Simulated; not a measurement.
# What other settings do to the phonons of PbSe2 (model cell, started as rutile)

Aim: a phonon run on PbSe2 (model cell, started as rutile) at the usual settings, then tests of other inputs against it.

Method: DFT PBEsol, scalar-relativistic, plane waves, PAW.

The structure was built from a prototype and need not be the compound's stable phase.

## Step 1: Set-up

Symmetry: P4_2/mnm, No. 136, tetragonal system. The conventional cell has a = 6.594 Å, b = 6.594 Å, c = 4.191 Å, α = 90.00°, β = 90.00°, γ = 90.00°. Nearest to Pb lie 6 Se at 2.79 to 2.82 Å. Se has 3 Pb at 2.79 to 2.82 Å nearest. Farther neighbours and most contacts between anions are not listed.

## Step 2: Modes at Γ

The cell comes from relaxations at this level that are not shown. The zone centre comes first: it holds the modes that light can see, as far as symmetry allows. No field response is asked, since the mesh shows no gap.

input.yaml reads:

```yaml
crystal:
  lattice:
    - [6.5939545271, 0.0, 0.0]
    - [0.0, 6.5939545271, 0.0]
    - [0.0, 0.0, 4.1905182995]
  atoms:
    - { symbol: Pb, position: [0.0, 0.0, 0.0] }
    - { symbol: Pb, position: [0.5, 0.5, 0.5] }
    - { symbol: Se, position: [0.3028381319, 0.3028381319, 0.0] }
    - { symbol: Se, position: [0.6971618681, 0.6971618681, 0.0] }
    - { symbol: Se, position: [0.8028381319, 0.1971618681, 0.5] }
    - { symbol: Se, position: [0.1971618681, 0.8028381319, 0.5] }
kpoints:
  mp_grid: { grid: [6, 6, 8] }
hamiltonian:
  xc: pbesol
scf:
  occupations: { method: methfessel_paxton, width: 0.2 }
output:
  eigenvalues: true
phonons:
  method: dfpt
```

Started as:

```console
> dft run input.yaml --threads 8 --pin off --max-ram 14336MiB --backend cpu --events-out ev --progress --plain --runs-dir out
```

Numbers of over 12 decimals in the logs are rounded to 6 here.

What it wrote:

```text
zone centre: on kpoints.mp_grid the ground state, and the responses unless they are solved on pairs of k-points, stand on 100 of the mesh's 288 k-points, reduced under 2 symmetry operations, with k and −k counted as one. Each operation leaves every solved displacement unchanged or reverses it
Engine: dft, aarch64-unknown-linux-gnu
Pseudopotentials: kind: paw
Pseudopotential: Pb, paw, valence charge 14, recommended cutoff 420 eV (normal), Pb.paw
Pseudopotential: Se, paw, valence charge 16, recommended cutoff 420 eV (normal), Se.paw
Functional definition: PBEsol
  exchange = pbesol_x
  correlation = pbesol_c
Crystal: 6 atoms, lattice volume = 182.205 Å³
Basis set: ecut = 420 eV, 3511 PW (Γ), exchange–correlation on 96×96×60 points (8 copies of the dense FFT grid, shifted against one another)
Bands: 56, of which v1, the nominal top of the filled ones, is band 46 counted from 1 (45 counted from 0)
Symmetry: 16 space group operations
k-points: 100 of 288 (irreducible under 2 space group operations, time reversal used)
Non-local potential: Pb, projectors of the file, l = 0: 2, l = 1: 2, l = 2: 2, l = 3: 2
Non-local potential: Se, projectors of the file, l = 0: 2, l = 1: 2, l = 2: 3, l = 3: 1
PAW form: soft (Blöchl's): semilocal exchange-correlation on the pseudo side does not see the compensation charge
PAW frozen core: Pb, regenerated for the run's functional, and the local potential with it (the file was generated under x = pbe(κ = 0.804, μ = 0.219515), c = pbe(β = 0.066725))
PAW frozen core: Se, regenerated for the run's functional, and the local potential with it (the file was generated under x = pbe(κ = 0.804, μ = 0.219515), c = pbe(β = 0.066725))
PAW one-centre angular grid: Pb, 590 points (default); XC on 64 Gauss nodes
PAW one-centre angular grid: Se, 590 points (default); XC on 64 Gauss nodes
Initial density: superposition of atomic densities (neutral atoms: chi_scale 0, normalization atom), corrected by the library's trained network
Initial wavefunctions: pseudopotential atomic-orbital guess
Functional: x = pbesol(κ = 0.804, μ = 0.123457), c = pbesol(β = 0.046)
SCF iter   1: F=—  HF=-45205.831396 eV  |F-HF|=—  |Δ(HF+E_count)|=         —  Δρ=2.22e-3  dr2=1.05e-2  ethr=1.77e-3  ⟨swp⟩=7.2  Hψ=22700  notcnv=0  defer=1
preconditioner: auto → LDOS  [metal: Δε(μ)=0.019 eV  Ē_g=13.956 eV  σ=0.200 eV  W_gap=0.08  n_scr=46 (ndim 8)  ℏωp=19.8 eV  f_vac=0.123  D(μ)=3.94/eV (n_scr^D=22)  β→1.0]
SCF iter   2: F=—  HF=-45205.827962 eV  |F-HF|=—  |Δ(HF+E_count)|=   3.43e-3  S|Δr|=    0.00e0  Δρ=1.08e-3  dr2=1.60e-3  ethr=1.14e-5  ⟨swp⟩=2.0  Hψ=11119  notcnv=0  defer=1
SCF iter   3: F=—  HF=-45205.827140 eV  |F-HF|=—  |Δ(HF+E_count)|=   8.22e-4  S|Δr|=    0.00e0  Δρ=2.77e-4  dr2=2.00e-4  ethr=1.74e-6  ⟨swp⟩=2.0  Hψ=9927  notcnv=0  defer=1
SCF iter   4: F=—  HF=-45205.827048 eV  |F-HF|=—  |Δ(HF+E_count)|=   9.21e-5  S|Δr|=    0.00e0  Δρ=8.82e-5  dr2=1.58e-5  ethr=2.18e-7  ⟨swp⟩=2.0  Hψ=9925  notcnv=0  defer=1
SCF iter   5: F=—  HF=-45205.827049 eV  |F-HF|=—  |Δ(HF+E_count)|=   7.42e-7  S|Δr|=    0.00e0  Δρ=2.38e-5  dr2=1.60e-6  ethr=1.72e-8  ⟨swp⟩=2.3  Hψ=7879  notcnv=0  defer=1
SCF iter   6: F=—  HF=-45205.827048 eV  |F-HF|=—  |Δ(HF+E_count)|=   8.44e-7  S|Δr|=    0.00e0  Δρ=5.75e-6  dr2=4.78e-8  ethr=1.74e-9  ⟨swp⟩=2.0  Hψ=9931  notcnv=0  defer=1
SCF iter   7: F=—  HF=-45205.827048 eV  |F-HF|=—  |Δ(HF+E_count)|=   8.21e-8  S|Δr|=    0.00e0  Δρ=1.22e-6  dr2=2.42e-9  ethr=5.19e-11  ⟨swp⟩=2.0  Hψ=9944  notcnv=0  defer=1
SCF iter   8: F=—  HF=-45205.827048 eV  |F-HF|=—  |Δ(HF+E_count)|=   1.08e-9  S|Δr|=    0.00e0  Δρ=4.13e-7  dr2=3.74e-10  ethr=2.63e-12  ⟨swp⟩=2.0  Hψ=9970  notcnv=0  defer=1
SCF iter   9: F=—  HF=-45205.827048 eV  |F-HF|=—  |Δ(HF+E_count)|=  5.09e-11  S|Δr|=    0.00e0  Δρ=1.11e-7  dr2=2.50e-11  ethr=1.00e-12  ⟨swp⟩=3.0  Hψ=10189  notcnv=0  defer=1
SCF iter  10: F=-45205.827048 eV  HF=-45205.827048 eV  |F-HF|=0.00e0  |Δ(HF+E_count)|=  2.18e-11  S|Δr|=    0.00e0  Δρ=2.67e-8  dr2=7.54e-13  ethr=1.00e-12  ⟨swp⟩=11.3  Hψ=28945  notcnv=0
SCF 1 converged in 10 iterations: F = -45205.827048 eV  dr2 = 7.54e-13
  greatest PAW one-centre occupation: 1.000 electrons in one spin orbital (limit 2), on the Se atom at site 3 (counted from 0), in its partial waves of l = 2
DFPT response loops at Γ: preconditioner auto → Kerker (q_TF=auto, 2.435 Å⁻¹) (partly filled bands, converged f_vac=0.117); β = 1.00, the filter's whole step (`scf.mixing.beta` (0.50) is not read by the response loops under this deck's `scf.mixing.preconditioner`; to damp them name `kerker` or `kerker_dos`, under which they read `scf.mixing.beta`, and type it under 1.00, their step now; both keys bind the ground state too); Broyden in place of MSR1
SCF converged after 10 iterations
Stability not checked: this state was not tested for a lower state beside it, because cold or Methfessel-Paxton smearing, or corrected tetrahedra, fill the levels in a way that the test cannot read (fill_not_monotonic; see scf.lower_state_search)
Free energy (F): -45205.827048 eV
Harris-Foulkes:  -45205.827048 eV  (|F-HF|=0.00e0)
Internal energy: -45205.835911 eV  (E = F + TS)
E sigma→0 (E₀):  -45205.829264 eV
Entropy (-TS):   0.008863 eV (1.477 meV/atom)
Fermi energy:    6.418547 eV
Step filling:    the computed levels leave a gap of 0.0013 eV = 0.0 smearing widths at the electron count; against every level under it full and every level over it empty, smearing changes F+E_penalty+E_count by +2.293 meV and its σ→0 estimate by +0.077 meV
--- Per-component energies (eV) ---
  E_band       = -1784.078012
  E_kinetic    = 1051.649116
  E_local      = -13052.835496  (includes V_loc(G=0)·N_el)
  E_nonlocal   = -1663.020776
  E_hartree    = 6172.456803
  E_xc         = -845.465866
  E_vxc        = -650.658983  (∫ρ·V_xc dr)
  E_paw        = -27991.775388  (= ΣΔE_a)
  E_vpaw       = 185.876788  (= ΣTr[D̂ρ^β])
  E_aug_tail   = -0.002231  (compensation charges beyond the density's cutoff)
  E_ewald      = -8881.000107
  E_core_change = 4.158035  (= ΣΔE_core)
  E_smearing   = 0.008863  (= −TS)
  E_closure    = 0.000000  (closes the sum)
  Σ components = -45205.827048   (vs F -45205.827048, Δ=0.00e0)
--- Band table (eV; the first three rows and the last of 100) ---
  k-point 0: bands = [... 42 lower, 5.8039, 5.8039, 6.2818, 6.2818, 6.9054, 7.3235, 8.9596, 8.9596, ... 6 higher]
  k-point 1: bands = [... 42 lower, 5.1478, 6.1207, 6.3077, 6.3077, 6.7828, 7.6818, 9.6591, 9.6591, ... 6 higher]
  k-point 2: bands = [... 42 lower, 4.4635, 6.1236, 6.1236, 6.4360, 6.4678, 7.9566, 10.3631, 10.8224, ... 6 higher]
  k-point 99: bands = [... 42 lower, 5.8940, 5.8940, 6.0128, 6.0128, 6.4469, 6.4469, 11.2082, 11.2082, ... 6 higher]
--- Phonons (Γ-DFPT): 4 representative perturbations + reference, on 100 of 288 k-points (Σ response iterations 13) ---
  k mesh reduced under 2 symmetry operations, with k and −k counted as one. Each operation leaves every solved displacement unchanged or reverses it
  ASR residual: 6.681e-5 → 0.000e0 eV/Å²; symmetrization residual: 3.203e-5 eV/Å²
  ASR residual per site (eV/Å²): 6.68e-5 6.68e-5 3.68e-5 3.68e-5 3.68e-5 3.68e-5
  Γ frequencies (cm⁻¹): -73.96 -67.81 -67.81 -46.79 -12.34 0.00 0.00 0.00 87.30 87.30 108.68 108.68 134.68 150.36 150.36 153.09 153.64 163.66
  non-analytic LO–TO correction: not included (Born effective charges unavailable; polar crystals: no LO–TO splitting at Γ)
```

The job ended after 2.4 min (8 threads of Arm Neoverse N1, shared host; peak memory 3.4 GiB).

This step gave:

* volume per atom: 30.37 Å³
* gap on the k-mesh: 0 eV
* sum-rule residual before enforcement: 6.68e-5 eV/Å²
* point group: 4/mmm
* highest optical mode at the zone centre (no LO-TO term): 163.7 cm⁻¹
* lowest optical zone-centre mode: -73.96 cm⁻¹

Patterns of degenerate modes are one choice out of their space. Modes at Γ, with each element's share of the kinetic energy (negative means imaginary):

```csv
mode,frequency (cm⁻¹),symmetry,Pb %,Se %
1,-74.0,A2g,0,100
2,-67.8,Eu,21,79
3,-67.8,Eu,21,79
4,-46.8,B1g,0,100
5,-12.3,B1u,74,26
6,0.0,acoustic,57,43
7,0.0,acoustic,57,43
8,0.0,acoustic,57,43
9,87.3,Eu,93,7
10,87.3,Eu,93,7
11,108.7,Eg,0,100
12,108.7,Eg,0,100
13,134.7,A2u,43,57
14,150.4,Eu,29,71
15,150.4,Eu,29,71
16,153.1,B1u,26,74
17,153.6,A1g,0,100
18,163.7,B2g,0,100
```

Displacements in mode 1 (-74.0 cm⁻¹), the largest set to 1:
```
Pb1  0.00  0.00  0.00
Pb2  0.00  0.00  0.00
Se3  1.00 -1.00  0.00
Se4 -1.00  1.00  0.00
Se5 -1.00 -1.00  0.00
Se6  1.00  1.00  0.00
```

Displacements in mode 3 (-67.8 cm⁻¹), the largest set to 1:
```
Pb1 -0.09  0.44  0.00
Pb2 -0.18  0.46  0.00
Se3  1.00 -0.84  0.00
Se4  1.00 -0.84  0.00
Se5 -0.64 -0.34  0.00
Se6 -0.64 -0.34  0.00
```

Before it was imposed, the acoustic sum rule was missed by 6.7e-5 eV/Å². Small misses are needed for a sound result but don't prove that mesh and cutoff are converged. The lowest optical mode is imaginary, 74.0i cm⁻¹, so the energy falls along it.

## Step 3: Phonons on a q mesh

Stability and thermal properties need the whole zone. Linear response on a 2×2×2 q mesh gives force constants as far as a supercell of that size would.

input.yaml: that of step 2 with these lines changed.

```diff
@@ -22 +22,9 @@
   method: dfpt
+  qmesh: [2, 2, 2]
+  temperatures: { t_max: 1000, t_step: 50 }
+  qpath:
+    path:
+      - [[0.0, 0.0, 0.0], [0.0, 0.5, 0.0], [0.5, 0.5, 0.0], [0.0, 0.0, 0.0], [0.0, 0.0, 0.5], [0.0, 0.5, 0.5], [0.5, 0.5, 0.5], [0.0, 0.0, 0.5]]
+      - [[0.0, 0.5, 0.0], [0.0, 0.5, 0.5]]
+      - [[0.5, 0.5, 0.0], [0.5, 0.5, 0.5]]
+    npoints: 10
```

What it wrote:

```text
Warning: phonons: the dynamical matrix that this run interpolates holds no multipole term above the dipole-dipole one, and a site of this crystal is no centre of inversion, so its interpolated transverse optical and acoustic branches and sound speeds can stay off near Gamma, and the density of states and the thermodynamics with them. What a run solves at a wave vector of phonons.qpoints, Gamma apart, where the deck admits one, is free of this, and under fd what a larger phonons.supercell samples
[...]
Crystal: 6 atoms, lattice volume = 182.205 Å³
Basis set: ecut = 420 eV, 3511 PW (Γ), exchange–correlation on 96×96×60 points (8 copies of the dense FFT grid, shifted against one another)
Bands: 56, of which v1, the nominal top of the filled ones, is band 46 counted from 1 (45 counted from 0)
Symmetry: 16 space group operations
k-points: 50 of 288
[...]
SCF iter   1: F=—  HF=-45205.831398 eV  |F-HF|=—  |Δ(HF+E_count)|=         —  Δρ=2.22e-3  dr2=1.05e-2  ethr=1.77e-3  ⟨swp⟩=7.3  Hψ=11376  notcnv=0  defer=1
[...]
SCF iter  10: F=-45205.827048 eV  HF=-45205.827048 eV  |F-HF|=7.28e-12  |Δ(HF+E_count)|=    0.00e0  S|Δr|=    0.00e0  Δρ=2.69e-8  dr2=7.61e-13  ethr=1.00e-12  ⟨swp⟩=11.3  Hψ=14341  notcnv=0
SCF 1 converged in 10 iterations: F = -45205.827048 eV  dr2 = 7.61e-13
[...]
iter 1 solved again at ethr=1.53e-7 eV; its pass at ethr=3.10e-3 eV (dr2=1.41e-4 eV) is discarded
SCF iter   1: F=—  HF=-45205.827046 eV  |F-HF|=—  |Δ(HF+E_count)|=         —  Δρ=2.60e-7  dr2=1.20e-10  ethr=1.53e-7  ⟨swp⟩=3.0  Hψ=18065  notcnv=0
eigensolver tolerance schedule: the retry pair's looser diagonalisation over-reported the residual by 1174084.68 of it (diagonalisation noise at an unbounded share of the residual, at the tolerance the schedule requests for it); recorded, not acted on — ethr = c·dr2/N_el stays at c = 1.0e-1
[...]
SCF iter   2: F=—  HF=-45205.827048 eV  |F-HF|=—  |Δ(HF+E_count)|=   2.01e-6  S|Δr|=    0.00e0  Δρ=2.71e-7  dr2=1.17e-10  ethr=1.00e-12  ⟨swp⟩=3.9  Hψ=7789  notcnv=0
[...]
SCF iter   5: F=-45205.827048 eV  HF=-45205.827048 eV  |F-HF|=1.46e-11  |Δ(HF+E_count)|=  1.46e-11  S|Δr|=    0.00e0  Δρ=5.14e-8  dr2=4.99e-12  ethr=1.00e-12  ⟨swp⟩=3.6  Hψ=8351  notcnv=0
SCF 2 converged in 5 iterations: F = -45205.827048 eV  dr2 = 4.99e-12
k-points: 104 of 288 (irreducible under 2 space group operations, time reversal used)
[...]
SCF iter 100: F=—  HF=-45205.829080 eV  |F-HF|=—  |Δ(HF+E_count)|=   1.74e-5  Δρ=4.64e-4  dr2=4.54e-4  ethr=9.87e-8  ⟨swp⟩=1.4  Hψ=12382  notcnv=0  recentre
WARN: phonons: the run's symmetry doesn't show that the Born effective charges vanish, and it interpolates frequencies without the dipole-dipole term. In a polar insulator or semiconductor they then lack LO-TO splitting, and the branches near Gamma, sound speeds, density of states, thermodynamics and thermal conductivity can be off. Where the input admits it, phonons.dielectric: true or phonons.non_analytic_term supplies the term (a sheet's or wire's own needs phonons.isolated: true). The run goes on without its unit cell's response to a homogeneous field, whose tensors the term is made of, since the solve failed (did not converge after 100 iterations: [rest of the remark cut]
NSCF: frozen V_eff on 50 k-points
WARN: eigensolver did not converge (k=6): 1 band(s) unlocked after 20 sweeps at ethr=1.37e-12 eV (storage-precision floor; scheduled 1.00e-12 eV) (lowest unlocked band 55, counted from 0; max residual 5.56e-6 eV among the unlocked bands, 5.56e-6 eV over every band; other slots of this pass that fall short are told together in one closing line; warning suppressed until the next SCF loop or pass starts)
WARN: eigensolver did not converge in 5 slots of this pass, the one above among them; of largest residual over every band (k=21): 1 band(s) unlocked (lowest unlocked band 55, counted from 0; max residual 8.52e-6 eV among the unlocked bands, 8.52e-6 eV over every band); of lowest unlocked band (k=6): band 55
[...]
DFPT response loops at q = (0, 0, 0) (fractional): preconditioner auto → Kerker (q_TF=auto, 2.435 Å⁻¹) (partly filled bands, converged f_vac=0.117); β = 1.00, the filter's whole step (`scf.mixing.beta` (0.50) is not read by the response loops under this deck's `scf.mixing.preconditioner`; to damp them name `kerker` or `kerker_dos`, under which they read `scf.mixing.beta`, and type it under 1.00, their step now; both keys bind the ground state too); Broyden in place of MSR1
[...]
SCF converged after 10 iterations
[...]
Free energy (F): -45205.827048 eV
[...]
Internal energy: -45205.835911 eV  (E = F + TS)
E sigma→0 (E₀):  -45205.829264 eV
Entropy (-TS):   0.008863 eV (1.477 meV/atom)
Fermi energy:    6.418547 eV
[...]
--- Band table (eV; the first three rows and the last of 50) ---
  k-point 0: bands = [... 42 lower, 5.8039, 5.8039, 6.2818, 6.2818, 6.9054, 7.3235, 8.9596, 8.9596, ... 6 higher]
  k-point 1: bands = [... 42 lower, 5.1478, 6.1207, 6.3077, 6.3077, 6.7828, 7.6818, 9.6591, 9.6591, ... 6 higher]
  k-point 2: bands = [... 42 lower, 4.4635, 6.1236, 6.1236, 6.4360, 6.4678, 7.9566, 10.3631, 10.8224, ... 6 higher]
  k-point 49: bands = [... 42 lower, 5.8940, 5.8940, 6.0128, 6.0128, 6.4469, 6.4469, 11.2082, 11.2082, ... 6 higher]
--- Phonons (Γ-DFPT): 4 representative perturbations + reference (Σ response iterations 13) ---
  ASR residual: 6.447e-5 → 0.000e0 eV/Å²; symmetrization residual: 3.173e-5 eV/Å²
  ASR residual per site (eV/Å²): 6.45e-5 6.45e-5 3.58e-5 3.58e-5 3.58e-5 3.58e-5
[...]
--- Phonons (arbitrary-q DFPT): 6 irreducible q on the 2×2×2 mesh ---
  q = [0.0000, 0.0000, 0.0000] (star 1, of the zone-centre solve; hermiticity 1.20e-5, symmetrization 1.47e-11): -73.96 -67.81 -67.81 -46.79 -12.34 -0.00 -0.00 -0.00 87.30 87.30 108.68 108.68 134.68 150.36 150.36 153.09 153.64 163.66
  q = [0.0000, 0.0000, -0.5000] (star 1, 4 solved perturbations in 330 linear systems a pass and spin channel, the states on 100 of 288 k-point pairs; hermiticity 5.06e-6, symmetrization 1.32e-12): -71.92 -71.92 -63.98 -63.98 18.99 18.99 56.09 56.09 85.49 85.49 131.95 131.95 134.92 134.92 147.87 147.87 167.04 167.04
  q = [0.0000, -0.5000, 0.0000] (star 2, 6 solved perturbations on 100 of 288 k-point pairs; hermiticity 1.11e-5, symmetrization 1.24e-12): -72.46 -72.46 -58.36 -58.36 -10.45 -10.45 57.22 57.22 62.16 62.16 108.47 108.47 145.37 145.37 145.78 145.78 167.61 167.61
[...]
sum rule: each row above includes the acoustic sum rule's correction from the zone centre's row sums; it moved no ω² by more than (0.49 cm⁻¹)²
  mesh force constants: q→R imaginary residual 9.71e-18; ASR residual 6.447e-5 → 0.000e0 eV/Å²; symmetrization residual 4.441e-15 eV/Å²
  interpolated dispersion: 93 rows × 18 modes
  density of states and harmonic sums: on the 10×10×16 q-mesh, interpolated from the force constants of a 2×2×2 supercell (no non-analytic term)
  largest difference from the sums on the solved wave vectors: F 2.63e-1 eV, S 3.50e-4 and C_V 8.68e-5 eV/K
  zero-point energy: 0.087458 eV/cell   skipped modes (ω ≤ 0): 956, of them read as no rigid motion or as one in doubt: 953 (4.991e0 modes/cell left out, lowest -77.39 cm⁻¹)   left out of the sums: 2.77e-1 of the cell's modes: C_V's classical limit lies that fraction below 3 k_B per atom; for a crystal, a wire or a layer, F and S can be off by more, and a phonons.interpolated_qmesh denser along its periods is the remedy for the sampling
```

Elapsed: 15 min, on 8 threads; peak memory 3.2 GiB.

Numbers from this step:

* sum-rule residual before enforcement: 6.45e-5 eV/Å²
* lowest frequency on the path: -77.39 cm⁻¹
* highest frequency on the path or at a solved wavevector: 172.9 cm⁻¹
* lowest mode on the q mesh (acoustic modes at Γ apart): -77.27 cm⁻¹

Frequencies (cm⁻¹) solved at each irreducible wavevector; negative means imaginary. Frequencies by wavevector, by row:

```csv
q in reciprocal lattice units,star,mode 1,mode 2,mode 3,mode 4,mode 16,mode 17,mode 18
0 0 0,1,-74,-67.8,-67.8,-46.8,153.1,153.6,163.7
0 0 -0.5,1,-71.9,-71.9,-64,-64,147.9,167,167
0 -0.5 0,2,-72.5,-72.5,-58.4,-58.4,145.8,167.6,167.6
0 -0.5 -0.5,2,-68.8,-68.8,-56.5,-56.5,144.9,172.9,172.9
-0.5 -0.5 0,1,-77.3,-77.3,-71.9,-71.9,149.7,155.8,155.8
-0.5 -0.5 -0.5,1,-64.4,-64.4,-53.9,-53.9,145.2,168.9,168.9
```

Symmetry leaves 6 wavevectors to solve. The lowest mode among them, the acoustic zeros apart, lies at q = (-0.5, -0.5, 0) and is imaginary, 77.3i cm⁻¹, so the energy falls along it.

[end of part 1 of 2]

[Logs are printed without paths, hosts, clocks, repeated set-up lines and the standing remarks that a program may print on its own settings, such as how far it seeks lower states.]

[Hosts, paths, dates, database ids (printed as entryN), source tags and the programs' standing remarks are cut or masked in the printed files.]
